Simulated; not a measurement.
# 4-layer 1T-MgBr2 (AA) in a perpendicular field

What dipole does a perpendicular field induce in the 4-layer 1T-MgBr2 (AA), and does the gap follow? A positive field points along +c.

Method: plane-wave DFT, PBE-D3(BJ), built-in PAW (set soft_1); PAW set soft_1.

Report form: the programs' logs are mostly left out.

### Step 1. The structure

The cell holds 12 atoms: 8 Br and 4 Mg. Cell: a = 3.880 Å, b = 3.880 Å, c = 70.005 Å, α = 90.0°, β = 90.0°, γ = 120.0°. Regions: layer 1: 1T-MgBr2, 3 atoms (2 Br and 1 Mg); layer 2: 1T-MgBr2, 3 atoms (2 Br and 1 Mg); layer 3: 1T-MgBr2, 3 atoms (2 Br and 1 Mg); layer 4: 1T-MgBr2, 3 atoms (2 Br and 1 Mg). Vacuum lies along c.

### Step 2. Relaxing the slab

The starting cell is a guess, so the in-plane lattice and the atoms are relaxed first, with the slab cut off from its images along the normal.

Input file input.yaml:

```yaml
crystal:
  lattice:
    - [3.88, 0.0, 0.0]
    - [-1.94, 3.3601785667, 0.0]
    - [0.0, 0.0, 70.0048494535]
  atoms:
    - { symbol: Br, position: [0.6666666667, 0.3333333333, 0.3606892979] }
    - { symbol: Mg, position: [0.0, 0.0, 0.3783753038] }
    - { symbol: Br, position: [0.3333333333, 0.6666666667, 0.3960613098] }
    - { symbol: Br, position: [0.6666666667, 0.3333333333, 0.4417724287] }
    - { symbol: Mg, position: [0.0, 0.0, 0.4594584346] }
    - { symbol: Br, position: [0.3333333333, 0.6666666667, 0.4771444405] }
    - { symbol: Br, position: [0.6666666667, 0.3333333333, 0.5228555595] }
    - { symbol: Mg, position: [0.0, 0.0, 0.5405415654] }
    - { symbol: Br, position: [0.3333333333, 0.6666666667, 0.5582275713] }
    - { symbol: Br, position: [0.6666666667, 0.3333333333, 0.6039386902] }
    - { symbol: Mg, position: [0.0, 0.0, 0.6216246962] }
    - { symbol: Br, position: [0.3333333333, 0.6666666667, 0.6393107021] }
  periodic: [true, true, false]
kpoints:
  mp_grid: { grid: [12, 12, 1] }
hamiltonian:
  xc: pbe
  dispersion: d3bj
  pseudopotentials: { kind: paw, paw: { folder: soft_1 } }
scf:
  occupations: { method: fermi_dirac, width: 0.05 }
  convergence: { dr2_threshold: 1.0e-09 }
relax:
  f_tol: 0.004
  max_steps: 90
  cell: {}
output:
  write_potential: true
  write_density: true
  volumetric_format: npy
```

Started as:

```
$ dft run input.yaml --threads 4 --pin off --max-ram 12288MiB --backend cpu --events-out ev --progress --plain --runs-dir out
```

It took 3.9 min on 4 threads of Arm Neoverse V1, shared host; peak memory 2 GiB.

The steps of the relaxation:

```csv
step,energy less that of the first step (eV),largest force component (eV/Å),volume (Å³)
1,0.0000,1.8059,912.69
2,-1.4755,0.3623,916.73
3,-1.5775,0.1617,913.74
4,-1.6461,0.0727,903.61
5,-1.6924,0.0753,894.23
6,-1.7117,0.0734,887.14
7,-1.7296,0.0115,883.61
8,-1.7305,0.0112,885.47
9,-1.7306,0.0088,884.69
10,-1.7307,0.0008,885.01
11*,-1.7302,0.0008,885.01
```

Relaxation steps marked * repeat the geometry before them on a plane-wave basis chosen anew for their cell, so energy and pressure can jump there.

The run keeps the 12 symmetry operations that it works with, so distortions that break them were not tested.

```csv
cell as run,before,after,change
a (Å),3.880,3.821,-1.5 %
b (Å),3.880,3.821,-1.5 %
```

The atoms that moved most (Å, along periodic axes as changes of fractional coordinates times the final cell, across vacuum about the mean position):

```csv
atom,dx,dy,dz,length
Br1,0.000,0.000,-1.194,1.194
Br12,0.000,0.000,1.194,1.194
Mg11,0.000,0.000,0.915,0.915
Mg2,0.000,0.000,-0.915,0.915
Br10,0.000,0.000,0.641,0.641
Br3,0.000,0.000,-0.641,0.641
Br9,0.000,0.000,0.575,0.575
Br4,0.000,0.000,-0.575,0.575
```

Numbers from this step:

```
gap on the k-mesh : 4.549 eV
```

The lattice constant a goes from 3.880 to 3.821 Å.

### Step 3. Atoms held, field 0

A sawtooth potential applies the field, turning back in the middle of the vacuum. With the dipole correction the typed value is the field outside the slab. The induced dipole is small, so the SCF threshold is tight.

The cell differs from the one that the last finished run ended in (c 70.005 → 39.893 Å).

Input file input.yaml:

```yaml
crystal:
  lattice:
    - [3.8207180297, 0.0, 0.0]
    - [-1.9103590148, 3.3088388744, 0.0]
    - [0.0, 0.0, 39.893406338]
  atoms:
    - { symbol: Br, position: [0.6666666667, 0.3333333333, 0.2256011914] }
    - { symbol: Mg, position: [0.0, 0.0, 0.263630174] }
    - { symbol: Br, position: [0.3333333333, 0.6666666667, 0.3015450436] }
    - { symbol: Br, position: [0.6666666667, 0.3333333333, 0.3834049652] }
    - { symbol: Mg, position: [0.0, 0.0, 0.4212872007] }
    - { symbol: Br, position: [0.3333333333, 0.6666666667, 0.4591664952] }
    - { symbol: Br, position: [0.6666666667, 0.3333333333, 0.5408335048] }
    - { symbol: Mg, position: [0.0, 0.0, 0.5787127993] }
    - { symbol: Br, position: [0.3333333333, 0.6666666667, 0.6165950348] }
    - { symbol: Br, position: [0.6666666667, 0.3333333333, 0.6984549564] }
    - { symbol: Mg, position: [0.0, 0.0, 0.736369826] }
    - { symbol: Br, position: [0.3333333333, 0.6666666667, 0.7743988086] }
kpoints:
  mp_grid: { grid: [12, 12, 1] }
  band_path:
    path: [[0, 0, 0], [0.5, 0, 0], [0.33333333, 0.33333333, 0], [0, 0, 0]]
    npoints: 16
hamiltonian:
  xc: pbe
  dispersion: d3bj
  pseudopotentials: { kind: paw, paw: { folder: soft_1 } }
scf:
  occupations: { method: fermi_dirac, width: 0.02585 }
  convergence: { dr2_threshold: 1.0e-10 }
efield:
  axis: 3
  dipole_correction: true
  ramp_position: 0.97
  ramp_width: 0.06
  amplitude: 0
output:
  dos: { projected: true, e_range: [-6, 5] }
  write_potential: true
  write_density: true
  volumetric_format: npy
  elf: true
```

Run time: 44 s. Hardware: 4 threads; peak memory 1.6 GiB.

This step gave:

- dipole along the normal: 8.39e-7 e·Å
- gap along the path: 4.547 eV
- smallest direct gap along the path: 4.574 eV
- ionisation energy, upper face: 7.286 eV
- electron affinity, upper face: 2.739 eV
- gap, the smaller of path and mesh: 4.547 eV

The electron's electrostatic potential energy less the Fermi level oscillates, so the rows of the table below give means over windows of 2 Å about each position, cut where the curve ends. Its maxima inside the range that stand out by 2 % of the span (Å: eV): 10.5: -5.72, 13.6: 1.77, 16.8: -5.76, 19.9: 1.77, 23.0: -5.76, 26.3: 1.77, 29.4: -5.72. Its minima: 9.8: -6.37, 11.2: -6.41, 16.1: -6.42, 17.6: -6.40, 22.3: -6.40, 23.8: -6.42, 28.7: -6.41, 30.1: -6.37.

Running mean over a fixed 2.5 Å (it still follows the layers) of the planar mean; the ramp of the sawtooth is left out. The electron's electrostatic potential energy less the Fermi level by z; means over each step:

```csv
z (Å),electron's electrostatic potential energy less the Fermi level (eV)
4,4.98
6,4.90
8,0.474
10,-5.71
12,-3.78
14,0.247
16,-5.31
18,-4.55
20,0.413
22,-4.79
24,-5.12
26,0.352
28,-4.08
30,-5.56
32,0.892
34,4.92
36,4.98
```

The density of states has structure finer than the step of the table below, so its rows give means over 0.25 eV, whole bins alone (the curve runs from -6 to 4.23 eV). Peaks (eV: height): -5.370: 21.4, -5.280: 20.3, -4.980: 14.0, -3.440: 18.3, -2.910: 36.0, -2.770: 42.2, 3.870: 19.1.

Table of density of states by energy, zero at the Fermi level of the run, which the smearing sets inside the gap; means over each step:

```csv
energy (eV),density of states (states/eV a cell)
-5.75,2.90
-5.50,12.5
-5.25,15.5
-5.00,11.3
-4.75,7.89
-4.50,5.73
-4.25,6.80
-4.00,11.8
-3.75,14.3
-3.50,17.0
-3.25,14.3
-3.00,24.8
-2.75,29.8
-2.50,12.6
-2.25,1.62
-2.00,0
-1.75,0
-1.50,0
-1.25,0
-1.00,0
-0.75,0
-0.50,0
-0.25,0
0.00,0
0.25,0
0.50,0
0.75,0
1.00,0
1.25,0
1.50,0
1.75,0
2.00,0
2.25,0.0302
2.50,0.232
2.75,0.415
3.00,0.907
3.25,4.30
3.50,6.41
3.75,11.0
4.00,9.61
```

Projected DOS per atom over height of the atomic layer and energy from the Fermi level. Layers: Br Mg Br Br Mg Br Br Mg Br Br Mg Br from below.

Ten even steps from '_' (0.00 states/eV) to '@' (3.36 states/eV), each cell a mean:
```
__::____::____::____::__
__--____--____--____--__
________________________
________________________
________________________
________________________
________________________
________________________
________________________
________________________
________________________
________________________
________________________
________________________
==__++++__++++__++++__==
@@__@@%%__%%%%__%%@@__@@
**__++++__++++__++++__**
==__====__====__====__==
::__::::__::::__::::__::
--__----__----__----__--
==..====..====..====..==
______..__....__..______
```
Columns: height of the atomic layer (Å) from 9 to 30.9 (not evenly spaced); rows upwards: energy from the Fermi level (eV) from -5.96 to 4.21.

The electronic bands at the labelled points (eV, zero at the Fermi level of the run, which the smearing sets inside the gap):

```csv
point,band 45,band 46,band 47,band 48,band 49,band 50,band 51,band 52
Γ,-2.35,-2.34,-2.34,-2.33,2.24,2.48,2.83,3.19
halfway,-2.59,-2.54,-2.51,-2.48,3.62,3.71,3.82,3.91
M,-2.89,-2.83,-2.76,-2.72,3.06,3.06,3.12,3.18
halfway,-2.94,-2.90,-2.81,-2.78,3.64,3.66,3.69,3.72
K,-2.94,-2.94,-2.80,-2.80,3.68,3.88,4.13,4.35
halfway,-2.78,-2.66,-2.56,-2.51,4.05,4.08,4.12,4.16
Γ,-2.35,-2.34,-2.34,-2.33,2.24,2.48,2.83,3.19
```

Valence density in the ca plane at fractional y = 0.000, with atoms of Mg within 0.2 Å of it. It is the smooth field of the valence electrons, not physical close to the nuclei.

Ten steps, logarithmic in the rise over the least value, from '0' (0 e/Å³) to '9' (25 e/Å³), each cell a mean:
```
00000000000000000000002697200000000000016873
00000000000000000000000232000000000000001320
00000000000000000000110000011000000001100000
00000000000000000001111000111110000011110001
00000000000000000011211000112110000112110001
00000000000000000011111000111110000111110001
00000000000000000001111000111100000011110000
00000000000000000000000010000000000000000110
00000000000000000000001465100000000000004651
00000000000000000000002798300000000000017983
```
Columns run along c (16.0 Å, from fractional 0.04 to 0.45 of the cell), rows up along a (3.8 Å). Atoms in or near the plane, at fractional coordinates: Mg at (0.26, 0.00), Mg at (0.42, 0.00).

ELF in the ca plane at fractional y = 0.000, with atoms of Mg within 0.2 Å of it. It is the smooth field of the valence electrons, not physical close to the nuclei.

Ten even steps from '0' (0.00) to '9' (0.80), each cell a mean:
```
00000000000000000000001324100000000000013332
00000000000000000012321121023210000123311210
00000000000000001356774101477652001467751013
00000000000000013689997313799984003799974126
00000000000000024799997313799995004899984127
00000000000000024789997313799985003899984126
00000000000000012478886212688873002688873125
00000000000000000134552000255431000245520001
00000000000000000001110343011100000011102431
00000000000000000000001313200000000000013132
```
Columns run along c (16.0 Å, from fractional 0.04 to 0.45 of the cell), rows up along a (3.8 Å). Atoms in or near the plane, at fractional coordinates: Mg at (0.26, 0.00), Mg at (0.42, 0.00).

Electrostatic potential energy in the ca plane at fractional y = 0.000, with atoms of Mg within 0.2 Å of it. With pseudopotentials it is smooth inside the atoms' cores, unlike the true potential.

Ten even steps from '0' (-44 eV) to '9' (6 eV), each cell a mean:
```
99999999999999999999985000589999999999860003
99999999999999999999987524789999999999875347
99999999999999999999998888899999999999988888
99999999999999999999899999998999999998899999
99999999999999999998889999988899999988899999
99999999999999999998889999988899999998899999
99999999999999999999999888899999999999998888
99999999999999999999998767889999999999987678
99999999999999999999986201689999999999872015
99999999999999999999984000489999999999850002
```
Columns run along c (16.0 Å, from fractional 0.04 to 0.45 of the cell; values clipped at the 3rd and 97th percentile), rows up along a (3.8 Å). Atoms in or near the plane, at fractional coordinates: Mg at (0.26, 0.00), Mg at (0.42, 0.00).

The gap is 4.55 eV, with the valence edge 7.29 eV and the conduction edge 2.74 eV under the upper vacuum level.

### Step 4. Atoms held, field 0.1 V/Å

input.yaml: that of step 3 with these lines changed.

```diff
@@ -35,5 +35,4 @@
   ramp_width: 0.06
-  amplitude: 0
+  amplitude: 0.1
 output:
-  dos: { projected: true, e_range: [-6, 5] }
   write_potential: true
@@ -41,2 +40 @@
   volumetric_format: npy
-  elf: true
```

Wall time 44 s (4 threads); peak memory 1.4 GiB.

The dipole is 0.121 e·Å, and the gap 4.171 eV.

### Step 5. Single point, field -0.1 V/Å

input.yaml: that of step 4 with these lines changed.

```diff
@@ -35,3 +35,3 @@
   ramp_width: 0.06
-  amplitude: 0.1
+  amplitude: -0.1
 output:
```

The job ended after 44 s (4 threads; peak memory 1.4 GiB).

The dipole is -0.121 e·Å, and the gap 4.171 eV.

### Step 6. Single point, field 0.2 V/Å

input.yaml: that of step 5 with these lines changed.

```diff
@@ -35,3 +35,3 @@
   ramp_width: 0.06
-  amplitude: -0.1
+  amplitude: 0.2
 output:
```

Run time: 46 s. Hardware: 4 threads; peak memory 1.4 GiB; 3 min of CPU time.

The dipole is 0.243 e·Å, and the gap 3.619 eV.

### Step 7. Atoms held, field 0.3 V/Å

input.yaml: that of step 6 with these lines changed.

```diff
@@ -35,3 +35,3 @@
   ramp_width: 0.06
-  amplitude: 0.2
+  amplitude: 0.3
 output:
```

Run time: 49 s. Hardware: 4 threads; peak memory 1.4 GiB; 3.1 min of CPU time.

The dipole is 0.364 e·Å, and the gap 3.023 eV.

### Step 8. Response, atoms held

This step: plane-wave DFT, PBE-D3(BJ), built-in PAW (set soft_1); response to a field along the normal, atoms held; PAW set soft_1.

The dipoles give the slope, and the difference of two potentials shows where the field is screened.

This step gave:

| Item | Value |
| --- | --- |
| equivalent conductor thickness p/(ε₀AE) | 17.36 Å |
| distance between the outer atoms | 21.89 Å |

The dipole of the cell by applied field:

```csv
applied field (V/Å),dipole of the cell (e·Å)
-0.100,-0.121
0.000,8.4e-7
0.100,0.121
0.200,0.243
0.300,0.364
```

Local field over the applied field, running mean. From the potentials at -0.1 and 0.1 V/Å; running mean over 2.8 Å. Table of local field over applied field by z:

z (Å), local field over applied field and a bar from the least value:
```
        5      0.997 ##############################
        6      0.971 #############################
        7      0.816 #######################
        8      0.518 ############
        9      0.283 ##
       10      0.225 
       11      0.226 
       12      0.277 ##
       13      0.414 ########
       14      0.442 #########
       15      0.316 ####
       16      0.234 #
       17      0.220 
       18      0.253 #
       19      0.373 ######
       20      0.449 #########
       21      0.357 #####
       22      0.246 #
       23      0.219 
       24      0.238 #
       25      0.331 ####
       26      0.447 #########
       27      0.400 #######
       28      0.267 ##
       29      0.223 
       30      0.227 
       31      0.299 ###
       32      0.551 #############
       33      0.843 ########################
       34      0.977 #############################
       35      0.998 ##############################
```

The induced electron density oscillates, so the rows of the table below give means over windows of 3.1 Å about each position, cut where the curve ends. Its maxima inside the range that stand out by 2 % of the span (Å: e/Å³ per V/Å): 8.0: 0.00363, 11.1: 0.00230, 14.5: 0.00322, 17.4: 0.00223, 20.7: 0.00325, 23.6: 0.00228, 27.0: 0.00324, 30.0: 0.00231. Its minima: 9.9: -0.00231, 12.9: -0.00324, 16.3: -0.00228, 19.2: -0.00325, 22.5: -0.00223, 25.4: -0.00323, 28.8: -0.00230, 31.9: -0.00363.

Electrons, planar mean, per unit field. Induced electron density against z; means over each step:

```csv
z (Å),induced electron density (e/Å³ per V/Å)
5.69,2.2e-4
8.79,9.0e-4
11.89,-5.4e-4
14.99,5.7e-4
18.09,-5.3e-4
21.19,5.7e-4
24.29,-5.2e-4
27.39,5.7e-4
30.49,-5.5e-4
33.59,-7.0e-4
```

The smaller of the gaps on the path and on the k-mesh, counted as 0 under 0.03 eV; in a wide-gap layer a fall can come from a state in the tilted vacuum. Gap against applied field:

```csv
applied field (V/Å),gap (eV)
-0.100,4.17
0.000,4.55
0.100,4.17
0.200,3.62
0.300,3.02
```

By hand: between -0.1 and 0.1 V/Å the dipole changes by 0.2426 e·Å, a slope of 1.213 e·Å²/V. A perfect conductor of thickness t has p = ε₀AEt, so t = 180.95 × 1.213 / 12.642 = 17.36 Å (e/ε₀ = 180.95 V·Å, A in Å²).

The induced dipole is that of a conductor 17.36 Å thick.

### Step 9. Outcome

```json
{
 "gap without field": "4.55 eV",
 "ionisation energy, upper face": "7.29 eV",
 "electron affinity, upper face": "2.74 eV",
 "equivalent conductor thickness, atoms held": "17.4 Å"
}
```

**Reading.** The induced dipole equals that of a perfect conductor 17.36 Å thick, while the outer atoms lie 21.89 Å apart; an out-of-plane ε follows only once a thickness t is chosen, by 1 − 1/ε = 17.36 Å / t. The gap goes from 4.55 eV to 3.02 eV at 0.3 V/Å. In a field the lowest empty level of a wide-gap layer can be a state in the vacuum, whose place depends on the cell. With the field reversed the gap is 4.17 eV at -0.1 V/Å. Semilocal functionals give gaps that are too small, and excitons are not included. Spin-orbit coupling is left out.

[Logs are printed without paths, hosts, clocks, repeated set-up lines and the standing remarks that a program may print on its own settings, such as how far it seeks lower states.]

[Hosts, paths, dates, database ids (printed as entryN), source tags and the programs' standing remarks are cut or masked in the printed files.]

[Maps of the electrostatic potential energy from the program leave out the sawtooth potential of an applied field or a dipole correction, so their vacuum need not be flat; planar profiles and work functions include it.]
